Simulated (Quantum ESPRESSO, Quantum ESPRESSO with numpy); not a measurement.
Computed results, one entry a study.

```cif
data_gecl2
_symmetry_space_group_name_H-M 'P-3m1'
_symmetry_Int_Tables_number 164
_cell_length_a 3.8514
_cell_length_b 3.8514
_cell_length_c 6.2366
_cell_angle_alpha 90.000
_cell_angle_beta 90.000
_cell_angle_gamma 120.000
_cell_volume 80.11
loop_
_atom_site_label
_atom_site_type_symbol
_atom_site_symmetry_multiplicity
_atom_site_Wyckoff_symbol
_atom_site_fract_x
_atom_site_fract_y
_atom_site_fract_z
_atom_site_occupancy
Ge1 Ge 1 a 0.00000 0.00000 0.00000 1
Cl1 Cl 2 d 0.33333 0.66667 0.23529 1
_calc_subject 'Band extrema and thermoelectric coefficients of GeCl2 (invented, CdI2 type)'
_calc_method 'DFT PBEsol, scalar-relativistic, plane waves, GBRV ultrasoft pseudopotentials'
_calc_program 'Quantum ESPRESSO 7.5 and Quantum ESPRESSO with numpy post-processing'
_calc_settings_of_one_run 'cutoff 45 Ry, 9×9×4 k-mesh, fixed occupations, SCF threshold 1.00e-11 Ry'
_calc_cost '8 runs, 4.4 min in all on 4 MPI ranks of Arm Neoverse V1, shared host (the runs of this entry)'
_calc_notes 'The structure was built from a prototype and need not be the compound’s stable phase. At 300 K and 1e18 cm⁻³ the holes give a Lorenz number of 2.53e-8 V²/K², against 1.86e-8 for one parabolic band: non-parabolic or further bands raise it, and so does an edge that the interpolation resolves poorly, so the value is rough. Semilocal functionals usually give gaps that are too small, and light masses that are too light along with them. Spin–orbit coupling is left out, which can shift and split bands of the heavier elements. The structure was built on a prototype and is not known to exist; its stability against other structures was not tested. If the crystal is layered, the relaxed spacing and all that follows from it lack the dispersion forces that bind the layers.'
_calc_gap '2.342 eV, indirect'
_calc_valence_band_maximum 'H'
_calc_conduction_band_minimum 'A'
_calc_electron_masses_m '0.345, 0.345, 2.62'
_calc_hole_masses_m '1.22, 1.22, 1.63'
_calc_hole_valleys '2'
_calc_seebeck_coefficient_at_300_k_n_type_1e19_cm_minus3_x_y_z '-265, -265, -237 µV/K'
_calc_seebeck_coefficient_at_300_k_p_type_1e19_cm_minus3_x_y_z '440, 440, 410 µV/K'
```

[Launcher and loader lines and one remark on files are left out of these logs.]

[Logs are printed without paths, hosts, clocks, repeated set-up lines and the standing remarks that a program may print on its own settings, such as how far it seeks lower states.]

[Hosts, paths, dates, database ids (printed as entryN), source tags and the programs' standing remarks are cut or masked in the printed files.]
